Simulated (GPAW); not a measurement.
Computed results, one entry a study.

```
! title: Quasiparticle gap of GeH (chair-type functionalised monolayer) in GPAW
! method: DFT, PBE, plane waves, PAW (and 1 further level or step)
! program: GPAW 26.7.0
! settings of one run: cutoff 700 eV, GPAW PAW setups 1.2.1 data release, 9×9×1 k-mesh
! cost: 5 runs, 14 min in all on 4 MPI ranks of Arm Neoverse V1, shared host (the runs of this entry)
! notes: Values taken over the cell’s volume include its vacuum. The start is a generated structure, not a measured one. Limits: no spin-orbit coupling. Bands and cutoff are finite, so the gap is not at the basis limit. The miss can reach some tenths of an eV and take either sign; the mesh is an error of its own.
! PBE gap: 1.02 eV, direct
! G0W0 gap on the mesh: 2.29 eV
! GW settings: 9×9×1 mesh, 160 bands, screening to 48 eV, full frequency, Hilbert transform
! known limits: not at the basis limit; no spin-orbit coupling
CELL_PARAMETERS angstrom
4.07635 0.00000 0.00000
-2.03817 3.53022 0.00000
0.00000 0.00000 14.80000
ATOMIC_POSITIONS crystal
Ge 0.33333 0.66667 0.52478
Ge 0.66667 0.33333 0.47522
H 0.33333 0.66667 0.63042
H 0.66667 0.33333 0.36958
```

[Paths, hosts, dates, memory and timing lines, banners, echoed tables and standing remarks are left out of the program output.]

[Logs are printed without paths, hosts, clocks, repeated set-up lines and the standing remarks that a program may print on its own settings, such as how far it seeks lower states.]

[Runs of the session that timed out or met a known fault of the program may be left out.]

[Hosts, paths, dates, database ids (printed as entryN), source tags and the programs' standing remarks are cut or masked in the printed files.]
